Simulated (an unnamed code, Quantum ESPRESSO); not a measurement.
# The work function of V(100), 5 layers, one monolayer of Mg on hollow sites, level by level, part 3 of 6

Aim: the work function of each face of V(100), 5 layers, one monolayer of Mg on hollow sites, and how it moves with functional, pseudopotentials and boundary condition.

Quantum ESPRESSO 7.5; plane-wave DFT, PBE, GBRV ultrasoft pseudopotentials; geometry and cross-check by the unnamed code with PAW datasets.

So far. Step 4 (Electrostatic potential): The vacuum is flat to 0.6 meV/Å, so its level is well defined. Inside the slab the curve depends on the local part of the pseudopotentials; only the vacuum level has a meaning of its own. Step 5 (Macroscopic average): Where the running mean is not flat inside, average.x's window, rounded to the grid, doesn't match the spacings there.

### Step 6. Density by pp.x

The density shows how far the electrons spill into the vacuum.

Input file rho.in:

```
&inputpp
  prefix = 'scf'
  outdir = './out'
  filplot = 'rho.dat'
  plot_num = 0
/
```

Started as:

```
OMP_NUM_THREADS=1 mpirun -n 4 pp.x -in rho.in > rho.out
```

The log of the run:

```text
[banner, memory and clock lines left out]
Program POST-PROC v.7.5 starts

          URL

     ./out/scf.save/

     IMPORTANT: XC functional enforced from input :
     Exchange-correlation= PBE
                           (   1   4   3   4   0   0   0)
     Any further DFT definition will be discarded
     Please, verify this is what you really want

     Check: negative core charge=   -0.000003

     negative rho (up, down):  6.704E-03 0.000E+00

     Adding external electric field

     Computed dipole along edir(3) :
        Dipole                0.0535 Ry au,          0.1359 Debye
        Dipole field          0.0004 Ry au,

        Potential amp.       -0.0396 Ry
        Total length         45.4260 bohr

     Calling punch_plot, plot_num =   0
     Writing data to file  rho.dat
     Message from routine chdens:
     namelist plot not found or invalid, exiting
```

This step gave:

```
electrons by integration : 75.00 e
```

The valence density, planar mean oscillates, so the rows of the table below give means over windows of 1 Å about each position, cut where the curve ends. Its maxima inside the range that stand out by 2 % of the span (Å: e/Å³): 8.3: 1.37, 9.7: 1.39, 11.2: 1.39, 13.0: 1.42, 14.0: 1.41, 16.1: 1.68. Its minima: 9.0: 0.421, 10.5: 0.413, 12.1: 0.407, 13.4: 0.617, 15.3: 0.153.

Mean over planes. Valence density, planar mean against z; means over each step:

z (Å), valence density, planar mean (e/Å³) and a bar:
```
        4       0.00 
        5       0.00 
        6       0.01 
        7       0.06 #
        8       0.92 ########################
        9       0.74 ###################
       10       1.10 ############################
       11       0.99 ##########################
       12       0.74 ###################
       13       1.16 ##############################
       14       1.15 ##############################
       15       0.32 ########
       16       0.92 ########################
       17       0.11 ###
       18       0.01 
       19       0.00 
       20       0.00 
       21       0.00
```

Valence density in the ca plane at fractional y = 0.500, with atoms of V and Mg within 0.2 Å of it. It is the smooth field of the valence electrons, not physical close to the nuclei.

Ten steps, logarithmic in the rise over the least value, from '0' (0 e/Å³) to '9' (33 e/Å³), each cell a mean:
```
00001111111111111111100000000000000000000000
00001122211111123211100011000000000000000000
00001146641111366521000156300000000000000000
00001266752111476631000399610000000000000000
00001257742111477621000278410000000000000000
00001134421111244311100123100000000000000000
00001111111111111111100000000000000000000000
00001111111101111111000000000000000000000000
```
Columns run along c (16.0 Å, from fractional 0.28 to 0.92 of the cell), rows up along a (3.0 Å). Atoms in or near the plane, at fractional coordinates: V at (0.39, 0.50), V at (0.51, 0.50), Mg at (0.64, 0.50).

The density integrates to 75.000 electrons, as the 75 of the input ask.

### Step 7. Projected density of states

projwfc.x splits the states by atom and orbital; the spilling says how much the atomic basis misses.

Input file pdos.in:

```
&projwfc
  prefix = 'scf'
  outdir = './out'
  filpdos = 'pdos'
  Emin = -4.584
  Emax = 7.416
  DeltaE = 0.1
  ngauss = 0
  degauss = 0.01
/
```

Started as:

```
OMP_NUM_THREADS=1 mpirun -n 4 projwfc.x -in pdos.in > pdos.out
```

The log of the run:

```text
[banner, memory and clock lines left out]
Program PROJWFC v.7.5 starts

          URL

     ./out/scf.save/

     IMPORTANT: XC functional enforced from input :
     Exchange-correlation= PBE
                           (   1   4   3   4   0   0   0)
     Any further DFT definition will be discarded
     Please, verify this is what you really want

     Check: negative core charge=   -0.000003

     negative rho (up, down):  6.704E-03 0.000E+00

     Adding external electric field

     Computed dipole along edir(3) :
        Dipole                0.0535 Ry au,          0.1359 Debye
        Dipole field          0.0004 Ry au,

        Potential amp.       -0.0396 Ry
        Total length         45.4260 bohr

     Gaussian broadening (read from input): ngauss,degauss=   0    0.010000

     Calling projwave ....
     one sub-group per band group will be used

     linear algebra parallelized on   4 procs

  Problem Sizes
  natomwfc =           55
  nx       =           28
  nbnd     =           46
  nkstot   =           34
  npwx     =         1698
  nkb      =          109

     Atomic states used for projection
     (read from pseudopotential files):

     state #   1: atom   1 (V  ), wfc  1 (l=0 m= 1)
     state #   2: atom   1 (V  ), wfc  2 (l=1 m= 1)
     state #   3: atom   1 (V  ), wfc  2 (l=1 m= 2)
     state #   4: atom   1 (V  ), wfc  2 (l=1 m= 3)
     state #   5: atom   1 (V  ), wfc  3 (l=0 m= 1)
     state #   6: atom   1 (V  ), wfc  4 (l=2 m= 1)
     state #   7: atom   1 (V  ), wfc  4 (l=2 m= 2)
     state #   8: atom   1 (V  ), wfc  4 (l=2 m= 3)
     state #   9: atom   1 (V  ), wfc  4 (l=2 m= 4)
     state #  10: atom   1 (V  ), wfc  4 (l=2 m= 5)
     state #  11: atom   2 (V  ), wfc  1 (l=0 m= 1)
     state #  12: atom   2 (V  ), wfc  2 (l=1 m= 1)
     state #  13: atom   2 (V  ), wfc  2 (l=1 m= 2)
     state #  14: atom   2 (V  ), wfc  2 (l=1 m= 3)
     state #  15: atom   2 (V  ), wfc  3 (l=0 m= 1)
     state #  16: atom   2 (V  ), wfc  4 (l=2 m= 1)
     state #  17: atom   2 (V  ), wfc  4 (l=2 m= 2)
     state #  18: atom   2 (V  ), wfc  4 (l=2 m= 3)
     state #  19: atom   2 (V  ), wfc  4 (l=2 m= 4)
     state #  20: atom   2 (V  ), wfc  4 (l=2 m= 5)
     state #  21: atom   3 (V  ), wfc  1 (l=0 m= 1)
     state #  22: atom   3 (V  ), wfc  2 (l=1 m= 1)
     state #  23: atom   3 (V  ), wfc  2 (l=1 m= 2)
     state #  24: atom   3 (V  ), wfc  2 (l=1 m= 3)
     state #  25: atom   3 (V  ), wfc  3 (l=0 m= 1)
     state #  26: atom   3 (V  ), wfc  4 (l=2 m= 1)
     state #  27: atom   3 (V  ), wfc  4 (l=2 m= 2)
     state #  28: atom   3 (V  ), wfc  4 (l=2 m= 3)
     state #  29: atom   3 (V  ), wfc  4 (l=2 m= 4)
     state #  30: atom   3 (V  ), wfc  4 (l=2 m= 5)
     state #  31: atom   4 (V  ), wfc  1 (l=0 m= 1)
     state #  32: atom   4 (V  ), wfc  2 (l=1 m= 1)
     state #  33: atom   4 (V  ), wfc  2 (l=1 m= 2)
     state #  34: atom   4 (V  ), wfc  2 (l=1 m= 3)
     state #  35: atom   4 (V  ), wfc  3 (l=0 m= 1)
     state #  36: atom   4 (V  ), wfc  4 (l=2 m= 1)
     state #  37: atom   4 (V  ), wfc  4 (l=2 m= 2)
     state #  38: atom   4 (V  ), wfc  4 (l=2 m= 3)
     state #  39: atom   4 (V  ), wfc  4 (l=2 m= 4)
     state #  40: atom   4 (V  ), wfc  4 (l=2 m= 5)
     state #  41: atom   5 (V  ), wfc  1 (l=0 m= 1)
     state #  42: atom   5 (V  ), wfc  2 (l=1 m= 1)
     state #  43: atom   5 (V  ), wfc  2 (l=1 m= 2)
     state #  44: atom   5 (V  ), wfc  2 (l=1 m= 3)
     state #  45: atom   5 (V  ), wfc  3 (l=0 m= 1)
     state #  46: atom   5 (V  ), wfc  4 (l=2 m= 1)
     state #  47: atom   5 (V  ), wfc  4 (l=2 m= 2)
     state #  48: atom   5 (V  ), wfc  4 (l=2 m= 3)
     state #  49: atom   5 (V  ), wfc  4 (l=2 m= 4)
     state #  50: atom   5 (V  ), wfc  4 (l=2 m= 5)
     state #  51: atom   6 (Mg ), wfc  1 (l=0 m= 1)
     state #  52: atom   6 (Mg ), wfc  2 (l=1 m= 1)
     state #  53: atom   6 (Mg ), wfc  2 (l=1 m= 2)
     state #  54: atom   6 (Mg ), wfc  2 (l=1 m= 3)
     state #  55: atom   6 (Mg ), wfc  3 (l=0 m= 1)

[... projections of each state ...]
Lowdin Charges:

     Atom #   1: total charge =  12.8689, s =  2.9322,
     Atom #   1: total charge =  12.8689, p =  5.9924, pz=  1.9972, px=  1.9976, py=  1.9976,
     Atom #   1: total charge =  12.8689, d =  3.9442, dz2=  0.7692, dxz=  0.7793, dyz=  0.7793, dx2-y2=  0.7927, dxy=  0.8236,
     Atom #   2: total charge =  12.8663, s =  2.8437,
     Atom #   2: total charge =  12.8663, p =  5.9928, pz=  1.9974, px=  1.9977, py=  1.9977,
     Atom #   2: total charge =  12.8663, d =  4.0298, dz2=  0.7048, dxz=  0.8946, dyz=  0.8946, dx2-y2=  0.6641, dxy=  0.8717,
     Atom #   3: total charge =  12.8381, s =  2.8197,
     Atom #   3: total charge =  12.8381, p =  5.9928, pz=  1.9978, px=  1.9975, py=  1.9975,
     Atom #   3: total charge =  12.8381, d =  4.0256, dz2=  0.7247, dxz=  0.8416, dyz=  0.8416, dx2-y2=  0.7539, dxy=  0.8639,
     Atom #   4: total charge =  12.9487, s =  2.8377,
     Atom #   4: total charge =  12.9487, p =  5.9900, pz=  1.9965, px=  1.9968, py=  1.9968,
     Atom #   4: total charge =  12.9487, d =  4.1210, dz2=  0.6488, dxz=  0.9223, dyz=  0.9223, dx2-y2=  0.6698, dxy=  0.9577,
     Atom #   5: total charge =  13.1229, s =  2.9803,
     Atom #   5: total charge =  13.1229, p =  5.9928, pz=  1.9979, px=  1.9974, py=  1.9974,
     Atom #   5: total charge =  13.1229, d =  4.1499, dz2=  0.8254, dxz=  0.8116, dyz=  0.8116, dx2-y2=  0.8260, dxy=  0.8751,
     Atom #   6: total charge =   9.2589, s =  3.2597,
     Atom #   6: total charge =   9.2589, p =  5.9992, pz=  1.9996, px=  1.9998, py=  1.9998,
     Atom #   6: total charge =   9.2589, d =  0.0000, dz2=  0.0000, dxz=  0.0000, dyz=  0.0000, dx2-y2=  0.0000, dxy=  0.0000,
     Spilling Parameter:   0.0146
```

Numbers from this step:

```
spilling of the projection : 0.0146
```

Projected DOS an atom over height of the atomic layer and energy from the Fermi level. Columns are the atomic layers from the bottom up.

Ten even steps from '0' (0.00 states/eV) to '9' (2.99 states/eV), each cell a mean:
```
623150
932260
843370
644550
767770
664540
332330
454451
334431
123320
011110
000101
000000
000000
000000
000000
000000
000000
000000
000000
000000
000000
```
Columns: height of the atomic layer (Å) from 8.3 to 16.1 (not evenly spaced); rows upwards: energy from the Fermi level (eV) from -8.00 to 1.000.

The atomic orbitals miss 1.5 % of the occupied states; for empty states the projections can miss much more.

### Step 8. SCF with pw.x: open boundaries by the effective screening medium

Open boundaries by another road: assume_isolated = 'esm' with bc1, the slab centred on z = 0.

Input file esm.in:

```
&control
  prefix = 'esm'
  outdir = './out'
  pseudo_dir = './pseudo'
  calculation = 'scf'
  tprnfor = .true.
/
&system
  ibrav = 0
  nat = 6
  ntyp = 2
  ecutwfc = 40
  ecutrho = 200
  occupations = 'smearing'
  smearing = 'mv'
  degauss = 0.02
  assume_isolated = 'esm'
  esm_bc = 'bc1'
/
&electrons
  conv_thr = 1e-07
  mixing_beta = 0.4
  electron_maxstep = 120
  mixing_mode = 'local-TF'
/
ATOMIC_SPECIES
  V   50.9415  v_pbe_v1.4.uspp.F.UPF
  Mg  24.3050  mg_pbe_v1.4.uspp.F.UPF
CELL_PARAMETERS angstrom
  3.02000000000000 0.00000000000000 0.00000000000000
  0.00000000000000 3.02000000000000 0.00000000000000
  0.00000000000000 0.00000000000000 25.04000000000000
ATOMIC_POSITIONS crystal
  V   0.000000000000 0.000000000000 -0.155972702543
  V   0.500000000000 0.500000000000 -0.095669188243
  V   0.000000000000 0.000000000000 -0.035365673843
  V   0.500000000000 0.500000000000 0.025223798686
  V   -0.000000000000 0.000000000000 0.077077968883
  Mg  0.500000000000 0.500000000000 0.155972702543
K_POINTS automatic
  8 8 1 0 0 0
```

Started as:

```
OMP_NUM_THREADS=1 mpirun -n 4 pw.x -nk 4 -in esm.in > esm.out
```

The log of the run:

```text
[banner, memory and clock lines left out]
Program PWSCF v.7.5 starts
[citation notice left out]

[...]
Message from routine setup:
[...]
bravais-lattice index     =            0
     lattice parameter (alat)  =       5.7070  a.u.
     unit-cell volume          =    1541.1496 (a.u.)^3
     number of atoms/cell      =            6
     number of atomic types    =            2
     number of electrons       =        75.00
     number of Kohn-Sham states=           46
     kinetic-energy cutoff     =      40.0000  Ry
     charge density cutoff     =     200.0000  Ry
     scf convergence threshold =      1.0E-07
     mixing beta               =       0.4000
     number of iterations used =            8  local-TF  mixing
     Exchange-correlation=  SLA  PW   PBX  PBC
                           (   1   4   3   4   0   0   0)

     Effective Screening Medium Method
     Boundary Conditions: Vacuum-Slab-Vacuum
     total charge in unit cell        =   0.0000
     grid points for fit at edges     =        4

[...]
PseudoPot. # 1 for V  read from file:
     ./pseudo/v_pbe_v1.4.uspp.F.UPF
     Pseudo is Ultrasoft + core correction, Zval = 13.0
     Generated by new atomic code, or converted to UPF format
     Using radial grid of  853 points,  6 beta functions with:
                l(1) =   0
                l(2) =   0
                l(3) =   1
                l(4) =   1
                l(5) =   2
                l(6) =   2
     Q(r) pseudized with  8 coefficients,  rinner =    1.100   1.100   1.100
                                                       1.100   1.100

     PseudoPot. # 2 for Mg read from file:
     ./pseudo/mg_pbe_v1.4.uspp.F.UPF
     Pseudo is Ultrasoft, Zval = 10.0
     Generated by new atomic code, or converted to UPF format
     Using radial grid of  821 points,  7 beta functions with:
                l(1) =   0
                l(2) =   0
                l(3) =   0
                l(4) =   1
                l(5) =   1
                l(6) =   2
                l(7) =   2
     Q(r) pseudized with  8 coefficients,  rinner =    1.200   1.200   1.200
                                                       1.200   1.200

     atomic species   valence    mass     pseudopotential
     V                13.00    50.94150     V ( 1.00)
     Mg               10.00    24.30500     Mg( 1.00)

      8 Sym. Ops. (no inversion) found

[...]
number of k points=    15  Marzari-Vanderbilt smearing, width (Ry)=  0.0200
[...]
Dense  grid:    73577 G-vectors     FFT dimensions: (  25,  25, 216)

     Smooth grid:    52827 G-vectors     FFT dimensions: (  24,  24, 192)

     Check: negative core charge=   -0.000003

     Initial potential from superposition of free atoms

     starting charge      74.6936, renormalised to      75.0000

     negative rho (up, down):  4.851E-03 0.000E+00
     Starting wfcs are   55 randomized atomic wfcs

     Self-consistent Calculation

     iteration #  1     ecut=    40.00 Ry     beta= 0.40
     Davidson diagonalization with overlap
     c_bands:  4 eigenvalues not converged
     c_bands:  4 eigenvalues not converged
     ethr =  1.00E-02,  avg # of iterations = 20.7

     negative rho (up, down):  4.307E-02 0.000E+00

     total energy              =    -846.43365691 Ry
     estimated scf accuracy    <     352.96144602 Ry

     iteration #  2     ecut=    40.00 Ry     beta= 0.40
[...]
negative rho (up, down):  5.880E-02 0.000E+00

[...]
total energy              =    -846.57764215 Ry
     estimated scf accuracy    <      77.66757793 Ry

     iteration #  3     ecut=    40.00 Ry     beta= 0.40
[...]
negative rho (up, down):  4.654E-02 0.000E+00

[...]
total energy              =    -849.05208210 Ry
     estimated scf accuracy    <      11.76626498 Ry

     iteration #  4     ecut=    40.00 Ry     beta= 0.40
[...]
negative rho (up, down):  2.298E-02 0.000E+00

[...]
total energy              =    -849.23903527 Ry
     estimated scf accuracy    <       3.06861178 Ry

     iteration #  5     ecut=    40.00 Ry     beta= 0.40
[...]
negative rho (up, down):  2.547E-02 0.000E+00

[...]
total energy              =    -850.40879719 Ry
     estimated scf accuracy    <       6.66571822 Ry

     iteration #  6     ecut=    40.00 Ry     beta= 0.40
[...]
negative rho (up, down):  2.568E-02 0.000E+00

[...]
total energy              =    -850.45469821 Ry
     estimated scf accuracy    <       6.52569885 Ry

[...]
iteration # 61     ecut=    40.00 Ry     beta= 0.40
[...]
negative rho (up, down):  5.974E-03 0.000E+00

[...]
total energy              =    -850.51904012 Ry
     estimated scf accuracy    <       0.00000080 Ry

     iteration # 62     ecut=    40.00 Ry     beta= 0.40
[...]
negative rho (up, down):  5.932E-03 0.000E+00

[...]
total energy              =    -850.51907085 Ry
     estimated scf accuracy    <       0.00000041 Ry

     iteration # 63     ecut=    40.00 Ry     beta= 0.40
[...]
negative rho (up, down):  5.926E-03 0.000E+00

[...]
total energy              =    -850.51907270 Ry
     estimated scf accuracy    <       0.00000018 Ry

     iteration # 64     ecut=    40.00 Ry     beta= 0.40
[...]
negative rho (up, down):  5.930E-03 0.000E+00

[...]
End of self-consistent calculation

          k = 0.0000 0.0000 0.0000 (  6563 PWs)   bands (ev):

   -79.1534 -67.7951 -67.4551 -67.3570 -67.2134 -67.0034 -45.9434 -45.9024
   -45.9024 -41.7137 -41.5752 -41.5752 -41.4052 -41.3163 -41.3163 -41.3012
   -41.1690 -41.1690 -41.0788 -40.9253 -40.9253 -40.8096 -40.6651 -40.6651
    -9.9913  -9.1286  -7.7507  -6.4522  -6.4221  -6.3185  -5.8922  -5.7135
    -4.3222  -3.5756  -3.3268  -3.3268  -3.2635  -3.1578  -3.1214  -3.1213
    -2.8910  -2.8909  -2.8073  -2.7057  -1.9411  -1.8950

          k = 0.0000 0.1250 0.0000 (  6559 PWs)   bands (ev):

   -79.1530 -67.7914 -67.4463 -67.3505 -67.2164 -67.0093 -45.9430 -45.9071
   -45.9020 -41.7189 -41.6053 -41.5670 -41.4401 -41.3520 -41.2965 -41.2625
   -41.2339 -41.1618 -41.0241 -40.9549 -40.9341 -40.7859 -40.6832 -40.6809
    -9.6968  -8.8700  -7.5447  -6.3124  -6.2660  -6.1504  -5.8140  -5.5530
    -4.3789  -3.6981  -3.6829  -3.5436  -3.4729  -3.2108  -3.1553  -3.0951
    -3.0380  -2.7776  -2.3925  -2.3550  -2.2090  -1.9886

[...]
the Fermi energy is    -3.5586 ev

!    total energy              =    -850.51906703 Ry
     estimated scf accuracy    <       0.00000002 Ry
     smearing contrib. (-TS)   =      -0.00024508 Ry
     internal energy E=F+TS    =    -850.51882195 Ry

     The total energy is F=E-TS. E is the sum of the following terms:
     one-electron contribution =   11765.07338883 Ry
     hartree contribution      =   -5905.77000705 Ry
     xc contribution           =    -114.86485802 Ry
     ewald contribution        =   -6594.95734571 Ry

     convergence has been achieved in  64 iterations

     negative rho (up, down):  5.930E-03 0.000E+00

     Forces acting on atoms (cartesian axes, Ry/au):

     atom    1 type  1   force =     0.00000000    0.00000000    0.04955236
     atom    2 type  1   force =     0.00000000    0.00000000   -0.03866970
     atom    3 type  1   force =     0.00000000    0.00000000   -0.01032059
     atom    4 type  1   force =     0.00000000    0.00000000    0.00203699
     atom    5 type  1   force =     0.00000000    0.00000000   -0.00307267
     atom    6 type  2   force =     0.00000000    0.00000000    0.00046059

     Total force =     0.063805     Total SCF correction =     0.001068

[...]
```

Read from the output:

- Fermi energy: -3.559 eV
- vacuum line at the lower end of the cell, over the Fermi level: 3.839 eV
- vacuum line at the upper end of the cell, over the Fermi level: 3.279 eV

The potential energy, planar mean oscillates, so the rows of the table below give means over windows of 1.5 Å about each position, cut where the curve ends. Its maxima inside the range that stand out by 2 % of the span (Å: eV): -3.1: -5.93, -1.6: -5.96, -0.1: -5.83, 1.3: -9.49, 3.0: -1.48. Its minima: -3.9: -14.2, -2.4: -14.0, -0.9: -14.0, 0.7: -14.3, 1.9: -14.4, 3.9: -10.1.

Electrostatic potential energy of an electron; zero at the Fermi level. Potential energy, planar mean against z; means over each step:

z (Å), potential energy, planar mean (eV) and a bar from the least value:
```
   -11.77        3.8 ##############################
   -10.27        3.8 ##############################
    -8.77        3.8 ##############################
    -7.27        3.8 ##############################
    -5.77        2.9 ############################
    -4.27       -8.0 #######
    -2.77      -10.1 ##
    -1.27      -10.1 ##
     0.23      -10.2 ##
     1.73      -11.3 
     3.23       -4.8 #############
     4.73       -2.1 ##################
     6.23        3.0 ############################
     7.73        3.3 #############################
     9.23        3.3 #############################
    10.73        3.3 #############################
    12.23        3.3 #############################
```

The vacuum levels are read from the outermost 0.7 Å of the cell on either side.

The run needed 64 iterations to bring the estimated error under 1e-07 Ry; the largest force on any atom, held or free, is 1.27 eV/Å.

The upper level is 3.279 eV against 3.278 eV from the periodic run.

(Part 3 of 6 ends here.)

[Logs are printed without paths, hosts, clocks, repeated set-up lines and the standing remarks that a program may print on its own settings, such as how far it seeks lower states.]

[Hosts, paths, dates, database ids (printed as entryN), source tags and the programs' standing remarks are cut or masked in the printed files.]

[Maps of the electrostatic potential energy from the unnamed code leave out the sawtooth potential of an applied field or a dipole correction, so their vacuum need not be flat; planar profiles and work functions include it.]
